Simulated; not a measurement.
**Vibrations at Al_In in InP (F-43m)**

Aim: the vibrational modes that Al_In brings to InP (F-43m) at charge 0. Model: a cell of 64 host atoms with 1 In taken out and 1 Al put in, relaxed beforehand.

Program: an electronic-structure code. Level of theory: plane-wave PAW DFT, PBE; finite-displacement force constants among the atoms nearest to a defect, the others at rest; PAW set soft_1. Results are calculated unless marked as measured.

## Step 1: Set-up

The cell holds 64 atoms: 31 In, 32 P and 1 Al. Its edges and angles: a = 11.920 Å, b = 11.920 Å, c = 11.920 Å, α = 90.0°, β = 90.0°, γ = 90.0°. It derives from InP (space group F-43m). Nearest the centre at fractional (0.500, 0.500, 0.500): Al57 at 0.00 Å, P8 at 2.42 Å, P46 at 2.42 Å, P31 at 2.42 Å, P53 at 2.43 Å, In12 at 4.17 Å, In34 at 4.17 Å, In42 at 4.17 Å.

The cell's shortest repeat is 11.9 Å.

## Step 2: Vibrational modes, charge 0

Forces under small displacements give the force constants. A mode that lives on the defect needs only the atoms around it, at up to six displacements each.

The 5 atoms nearest to the defect's starting centre are displaced in turn, the others stay at rest.

The input, phon.q0/input.yaml:

```yaml
crystal:
  lattice:
    - [11.92019542, 0.0, 0.0]
    - [0.0, 0.0, -11.92019542]
    - [0.0, 11.92019542, 0.0]
  atoms:
    - { symbol: In, position: [9.060875e-05, 0.00025605984, 3.134001e-05] }
    - { symbol: In, position: [0.0004273547, 0.25038358322, 0.25014829531] }
    - { symbol: In, position: [0.25021185883, 0.00059322032, 0.25012300411] }
    - { symbol: In, position: [0.25022737907, 0.25037628943, 0.00035723198] }
    - { symbol: P, position: [0.1263215, 0.12648069814, 0.37573373682] }
    - { symbol: P, position: [0.12632777722, 0.37597081181, 0.12625466937] }
    - { symbol: P, position: [0.37582649863, 0.12648521674, 0.12624729452] }
    - { symbol: P, position: [0.38269987146, 0.38287135197, 0.38262935952] }
    - { symbol: In, position: [9.637162e-05, 0.00025128625, 0.5000181375] }
    - { symbol: In, position: [-0.00024746519, 0.2503869518, 0.74989884059] }
    - { symbol: In, position: [0.25020204289, -7.895123e-05, 0.74990238705] }
    - { symbol: In, position: [0.25263432302, 0.2527788728, 0.50011857925] }
    - { symbol: P, position: [0.12516379337, 0.12533794872, 0.87495475508] }
    - { symbol: P, position: [0.1251523309, 0.3753095105, 0.62494381636] }
    - { symbol: P, position: [0.37515577532, 0.1253078417, 0.62496227506] }
    - { symbol: P, position: [0.37515743458, 0.37533506922, 0.8749667525] }
    - { symbol: In, position: [9.669516e-05, 0.50024931346, 2.198524e-05] }
    - { symbol: In, position: [-0.00024603126, 0.75013120207, 0.25014575748] }
    - { symbol: In, position: [0.25260981066, 0.50036625702, 0.25256581696] }
    - { symbol: In, position: [0.25021934633, 0.75011986543, -0.00033939395] }
    - { symbol: P, position: [0.12514094945, 0.62519595729, 0.37510227089] }
    - { symbol: P, position: [0.12517428949, 0.87516356185, 0.12508565415] }
    - { symbol: P, position: [0.37514924815, 0.62518708743, 0.12508500135] }
    - { symbol: P, position: [0.37515238667, 0.87521584249, 0.375086945] }
    - { symbol: In, position: [9.001722e-05, 0.50025422855, 0.500033608] }
    - { symbol: In, position: [0.000421896, 0.75013771403, 0.74990189814] }
    - { symbol: In, position: [0.25262514405, 0.50014549857, 0.74746909292] }
    - { symbol: In, position: [0.25263764845, 0.74772293109, 0.4999128475] }
    - { symbol: P, position: [0.12631861056, 0.62452312565, 0.87377682628] }
    - { symbol: P, position: [0.12632493532, 0.87401690269, 0.62430017208] }
    - { symbol: P, position: [0.38271204068, 0.61764557106, 0.61740715148] }
    - { symbol: P, position: [0.37581529607, 0.8740245996, 0.87378076188] }
    - { symbol: In, position: [0.50009517834, 0.00024295377, 2.034191e-05] }
    - { symbol: In, position: [0.5002037831, 0.25278814034, 0.2525571144] }
    - { symbol: In, position: [0.74995952004, -8.515165e-05, 0.25015253448] }
    - { symbol: In, position: [0.74997680164, 0.25036720465, -0.00032877811] }
    - { symbol: P, position: [0.62502018939, 0.12531248077, 0.3750998543] }
    - { symbol: P, position: [0.62503005696, 0.37530956031, 0.12506625562] }
    - { symbol: P, position: [0.87501102649, 0.12532884871, 0.12510769376] }
    - { symbol: P, position: [0.87503557874, 0.37533699127, 0.37508657809] }
    - { symbol: In, position: [0.50009195871, 0.00025184716, 0.50003041857] }
    - { symbol: In, position: [0.49997803182, 0.25280000956, 0.74748762904] }
    - { symbol: In, position: [0.74996498741, 0.00060365132, 0.7498809561] }
    - { symbol: In, position: [0.74756700533, 0.25279462377, 0.49990784325] }
    - { symbol: P, position: [0.62436586511, 0.12648265386, 0.87377991223] }
    - { symbol: P, position: [0.61747584392, 0.38286470674, 0.61740356924] }
    - { symbol: P, position: [0.87387043323, 0.12648891105, 0.6242931308] }
    - { symbol: P, position: [0.87385882075, 0.37598050101, 0.87378773865] }
    - { symbol: In, position: [0.50008692789, 0.50025803815, 3.359196e-05] }
    - { symbol: In, position: [0.49996929002, 0.74772738601, 0.2525588632] }
    - { symbol: In, position: [0.7475456939, 0.50014674837, 0.25254977639] }
    - { symbol: In, position: [0.7499790981, 0.75012946226, 0.00035918775] }
    - { symbol: P, position: [0.61746294575, 0.61763433409, 0.38262548297] }
    - { symbol: P, position: [0.62437434221, 0.87401338325, 0.12625496227] }
    - { symbol: P, position: [0.87386635517, 0.624527806, 0.12625189619] }
    - { symbol: P, position: [0.87385866158, 0.8740223887, 0.37574118879] }
    - { symbol: Al, position: [0.50008910984, 0.50025179394, 0.50002289082] }
    - { symbol: In, position: [0.50020695919, 0.74772081912, 0.74748906323] }
    - { symbol: In, position: [0.74754013445, 0.50036554472, 0.74748776336] }
    - { symbol: In, position: [0.74755479158, 0.74770428314, 0.50011284213] }
    - { symbol: P, position: [0.62502208403, 0.62518702838, 0.87497818194] }
    - { symbol: P, position: [0.62503262868, 0.87518795313, 0.62494347115] }
    - { symbol: P, position: [0.87502876836, 0.62518508952, 0.62496162107] }
    - { symbol: P, position: [0.87501035332, 0.87519183482, 0.87494172014] }
  host:
    repeats: [2, 2, 2]
    atoms:
      - { symbol: In, position: [0.0, 0.0, 0.0] }
      - { symbol: In, position: [0.0, 0.5, 0.5] }
      # ... 6 more atoms of the perfect host
basis:
  ecutwfc: 420
  xc_grid: 2
hamiltonian:
  xc: pbe
  pseudopotentials: { kind: paw, paw: { folder: soft_1 } }
kpoints:
  mp_grid: { grid: [1, 1, 1] }
scf:
  occupations: { method: fermi_dirac, width: 0.01 }
  max_iter: 80
output: {}
checkpoint:
  read: "../q0.relax_smeared.run"
  write: "../phon.q0.run"
  compress: false
  write_wavefunctions: false
  write_every: 100000
phonons:
  supercell: [1, 1, 1]
  displaced_sites: [7, 30, 45, 52, 56]
```

Started as:

```bash
$ dft run input.yaml --threads 4 --pin off --max-ram 7536MiB --backend cpu --events-out ev --progress --plain --runs-dir out
```

Numbers of over 12 decimals in the logs are rounded to 6 here.

The program printed:

```text
[... repeated set-up lines and file paths are left out, and long positions are rounded to six places ...]
Warning: at least one further symmetry operation maps every atom of the structure, as the run holds it, onto an atom to within 2.33e-5 (fractional), and is not used: no operation is sought that the atoms, as the run holds them, miss by more than 2.00e-5, [...]
Engine: dft, aarch64-unknown-linux-gnu
Pseudopotentials: kind: paw
Pseudopotential: In, paw, valence charge 13, recommended cutoff 420 eV (normal), soft_1/In.paw
Pseudopotential: P, paw, valence charge 5, recommended cutoff 420 eV (normal), soft_1/P.paw
Pseudopotential: Al, paw, valence charge 3, recommended cutoff 420 eV (normal), soft_1/Al.paw
Functional definition: PBE
  parameter kappa = 0.804
  parameter beta = 0.066725
  exchange = pbe_x(kappa = kappa, mu = beta*pi^2/3)
  correlation = pbe_c(beta = beta)
Crystal: 64 atoms, lattice volume = 1693.753 Å³
Basis set: ecut = 420 eV, 33059 PW (Γ), exchange–correlation on 160×160×160 points (8 copies of the dense FFT grid, shifted against one another)
Bands: 347, of which v1, the nominal top of the filled ones, is band 283 counted from 1 (282 counted from 0)
Symmetry: 1 space group operations
k-points: 1
Non-local potential: In, projectors of the file, l = 0: 2, l = 1: 2, l = 2: 2, l = 3: 1
Non-local potential: P, projectors of the file, l = 0: 2, l = 1: 2, l = 2: 1
Non-local potential: Al, projectors of the file, l = 0: 2, l = 1: 2, l = 2: 1
PAW form: soft (Blöchl's): semilocal exchange-correlation on the pseudo side does not see the compensation charge
PAW one-centre angular grid: In, 590 points (default); XC on 64 Gauss nodes
PAW one-centre angular grid: P, 110 points (default); XC on 64 Gauss nodes
PAW one-centre angular grid: Al, 110 points (default); XC on 64 Gauss nodes
Initial density: read from a saved state, or passed on in memory by an earlier SCF of this step, an earlier step, the calling program or the single point that the run made first
Initial wavefunctions: those read from a saved state, or passed on in memory by an earlier step or the calling program
Functional: x = pbe(κ = 0.804, μ = 0.219515), c = pbe(β = 0.066725)
iter 1 solved again at ethr=4.15e-12 eV; its pass at ethr=3.10e-3 eV (dr2=2.35e-8 eV) is discarded
SCF iter   1: F=—  HF=-198266.888012 eV  |F-HF|=—  |Δ(HF+E_count)|=         —  Δρ=8.16e-7  dr2=2.35e-8  ethr=4.15e-12  ⟨swp⟩=3.0  Hψ=1042  notcnv=0
preconditioner: auto → Resta (q_TF=auto, 2.273 Å⁻¹)  ε∞=3.7  [insulator: Δε(μ)=0.450 eV  Ē_g=13.086 eV  σ=0.010 eV  W_gap=1.00  n_scr=340 (ndim 8)  ℏωp=21.5 eV  f_vac=0.025  D(μ)=0.00/eV (n_scr^D=0)  ε∞_Penn≈3.7]
SCF iter   2: F=—  HF=-198266.888012 eV  |F-HF|=—  |Δ(HF+E_count)|=   8.35e-9  Δρ=5.10e-7  dr2=6.95e-9  ethr=4.15e-12  ⟨swp⟩=2.0  Hψ=440  notcnv=0
SCF iter   3: F=—  HF=-198266.888012 eV  |F-HF|=—  |Δ(HF+E_count)|=   8.21e-9  Δρ=2.14e-7  dr2=1.97e-9  ethr=1.23e-12  ⟨swp⟩=2.0  Hψ=475  notcnv=0
SCF iter   4: F=-198266.888012 eV  HF=-198266.888012 eV  |F-HF|=5.82e-11  |Δ(HF+E_count)|=   1.89e-9  Δρ=3.82e-8  dr2=5.07e-11  ethr=1.00e-12  ⟨swp⟩=4.0  Hψ=1429  notcnv=0
SCF 1 converged in 4 iterations: F = -198266.888012 eV  dr2 = 5.07e-11
[...]
SCF 2 converged in 8 iterations: F = -198266.887983 eV  dr2 = 1.56e-12
[...]
SCF 3 converged in 8 iterations: F = -198266.887986 eV  dr2 = 4.16e-12
[...]
SCF 4 converged in 8 iterations: F = -198266.887983 eV  dr2 = 1.37e-12
[...]
SCF 5 converged in 8 iterations: F = -198266.887986 eV  dr2 = 4.40e-12
[...]
SCF 6 converged in 8 iterations: F = -198266.887987 eV  dr2 = 2.25e-12
[...]
SCF 7 converged in 8 iterations: F = -198266.887982 eV  dr2 = 4.39e-12
[...]
SCF 8 converged in 8 iterations: F = -198266.887982 eV  dr2 = 1.37e-12
[...]
SCF 9 converged in 8 iterations: F = -198266.887987 eV  dr2 = 4.03e-12
[...]
SCF 10 converged in 8 iterations: F = -198266.887987 eV  dr2 = 2.13e-12
[...]
SCF 11 converged in 8 iterations: F = -198266.887982 eV  dr2 = 3.66e-12
[...]
SCF 12 converged in 8 iterations: F = -198266.887983 eV  dr2 = 1.47e-12
[...]
SCF 13 converged in 8 iterations: F = -198266.887986 eV  dr2 = 4.01e-12
[...]
SCF 14 converged in 8 iterations: F = -198266.887984 eV  dr2 = 4.91e-12
[...]
SCF 27 converged in 8 iterations: F = -198266.887982 eV  dr2 = 3.78e-12
[...]
SCF 28 converged in 8 iterations: F = -198266.887987 eV  dr2 = 2.29e-12
[...]
SCF 29 converged in 8 iterations: F = -198266.887982 eV  dr2 = 3.80e-12
[...]
SCF 30 converged in 8 iterations: F = -198266.887986 eV  dr2 = 2.33e-12
[...]
SCF 31 converged in 8 iterations: F = -198266.887982 eV  dr2 = 3.95e-12
SCF converged after 4 iterations
Free energy (F): -198266.888012 eV
Harris-Foulkes:  -198266.888012 eV  (|F-HF|=5.82e-11)
Internal energy: -198266.888012 eV  (E = F + TS)
E sigma→0 (E₀):  -198266.888012 eV
Fermi energy:    6.564395 eV
--- Per-component energies (eV) ---
  E_band       = -1910.588223
  E_kinetic    = 8969.242371
  E_local      = -42835.333475  (includes V_loc(G=0)·N_el)
  E_nonlocal   = 11185.984923
  E_hartree    = 17185.370012
  E_xc         = -6766.174277
  E_vxc        = -4708.153920  (∫ρ·V_xc dr)
  E_paw        = -148854.498259  (= ΣΔE_a)
  E_vpaw       = -8893.072493  (= ΣTr[D̂ρ^β])
  E_aug_tail   = 0.004373  (compensation charges beyond the density's cutoff)
  E_ewald      = -37151.483680
  E_smearing   = -0.000000  (= −TS)
  E_closure    = -0.000000  (closes the sum)
  Σ components = -198266.888012   (vs F -198266.888012, Δ=0.00e0)
--- Forces (eV/Å), atoms counted from 1 ---
  atom   1  In    -0.00003527    -0.00014855     0.00013871
  atom   2  In     0.00004325    -0.00034864     0.00038538
  [... 5 atoms left out ...]
  atom   8  P     -0.00052365    -0.00074186     0.00114596
  [... 3 atoms left out ...]
  atom  12  In     0.00034297     0.00016268    -0.00038260
  [... 6 atoms left out ...]
  atom  19  In     0.00072189     0.00029328    -0.00024968
  [... 11 atoms left out ...]
  atom  31  P     -0.00089793     0.00089994    -0.00072940
  [... 2 atoms left out ...]
  atom  34  In     0.00013547     0.00054487    -0.00082671
  [... 7 atoms left out ...]
  atom  42  In    -0.00014649    -0.00038842    -0.00008209
  [... 1 atom left out ...]
  atom  44  In    -0.00068732     0.00004087    -0.00041411
  [... 1 atom left out ...]
  atom  46  P      0.00106345     0.00092417     0.00082202
  [... 6 atoms left out ...]
  atom  53  P      0.00124282    -0.00083227    -0.00121557
  [... 3 atoms left out ...]
  atom  57  Al    -0.00020407    -0.00027641     0.00014152
  [... 7 atoms left out ...]
  max |Σ_I F_I| component: 5.65e-7 eV/Å
--- Band table (eV) ---
  k-point 0: bands = ["-7.9432", "-7.9432", "-7.9432", "-7.9194", [... 339 left out ...] "11.2908", "11.2952", "11.2953", "11.3095"]
--- Phonons: 30 displaced members + reference (amplitude 0.0025 Å, Σ member SCF iterations 237) ---
  symmetry images taken by strict's conditions (phonons.symmetry_images: auto; settled by no image being taken that strict refuses)
  force constants formed among 5 of 64 sites (P 7, P 30, P 45, P 52, Al 56); the other 59 at rest. The modes move the named sites alone.
  the frequencies, the zero-point energy and the sums are of the block with the acoustic sum rule laid on its rows. Row sums over every site: 4.8e-5 eV/Å² at the most
  transpose residual: 3.9e-5 eV/Å²
  largest component of a force at the reference: 1.2e-3 eV/Å on a named site, 8.3e-4 eV/Å on a site at rest
  frequencies among the named sites at Γ of the cell (cm⁻¹): 175.47 175.47 175.48 261.25 261.25 261.26 282.42 282.43 284.21 284.22 284.22 304.37 369.59 369.62 369.63
  unstable modes among the named sites: 0
  frequencies as built, with no sum rule (cm⁻¹): 175.47 175.47 175.48 261.24 261.25 261.26 282.42 282.43 284.21 284.22 284.22 304.36 369.59 369.62 369.63
  zero-point energy: 0.256703 eV/cell   skipped modes (ω ≤ 0): 0
  not written: the harmonic force-constant file, the file of eigenvectors (these modes' are written with the force constants), the density of states and the dispersion, which are of every site
```

The job ended after 7.5 min (4 threads of Arm Neoverse V1, shared host; peak memory 2 GiB; 29 min of CPU time).

Frequencies (cm⁻¹): 175, 175, 175, 261, 261, 261, 282, 282, 284, 284, 284, 304, 370, 370, 370.

The highest modes, neighbours within 0.3 cm⁻¹ together, with the atoms that hold the largest share of the mass-weighted motion:

```csv
mode (cm⁻¹),modes,mostly on,share
370,3,Al57,0.54
304,1,4 P atoms,1.00
284,3,4 P atoms,0.99
282,2,4 P atoms,1.00
261,3,4 P atoms,1.00
```

Displacements in the mode at 370 cm⁻¹ (one member of the set), the longest set to 1:

```csv
atom,x,y,z
Al57,-0.11,-0.71,-0.69
P46,0.33,0.39,0.39
P53,-0.27,0.34,0.34
P8,0.04,0.09,0.03
P31,0.03,0.04,0.08
```

## Step 3: Outcome

* atoms displaced: 5
* highest modes: 370 (3 modes), 304, 284 (3 modes), 282 (2 modes) cm⁻¹
* highest mode lies on: Al57, share 0.54

The highest mode among the displaced atoms lies at 370 cm⁻¹, with a share of 0.54 on Al57. More than 3 % above the host's highest zone-centre mode (320 cm⁻¹, from a linear-response run of the host's unit cell, which may be at another functional or a lower cutoff, so it is good to some per cent) lie 370 cm⁻¹ (3 modes, Al57). A mode above the host's spectrum can't spread into the crystal, and holding atoms can only lower the highest mode, so that one is local unless the host has higher modes off the zone centre. In the relaxed cell the nearest neighbours of Al57 are P53 at 2.42 Å, P46 at 2.42 Å and P31 at 2.42 Å. Limits: harmonic modes at zero temperature, the far atoms held, one cell of 64 atoms sampled at the zone centre, and PBE's own bond lengths, which move frequencies by a few per cent.

[Logs are printed without paths, hosts, clocks, repeated set-up lines and the standing remarks that a program may print on its own settings, such as how far it seeks lower states.]

[Hosts, paths, dates, database ids (printed as entryN), source tags and the programs' standing remarks are cut or masked in the printed files.]

[For some hosts the program warned that the k-mesh of the response run may be too coarse for force constants and the static dielectric constant; such warnings are not shown here.]
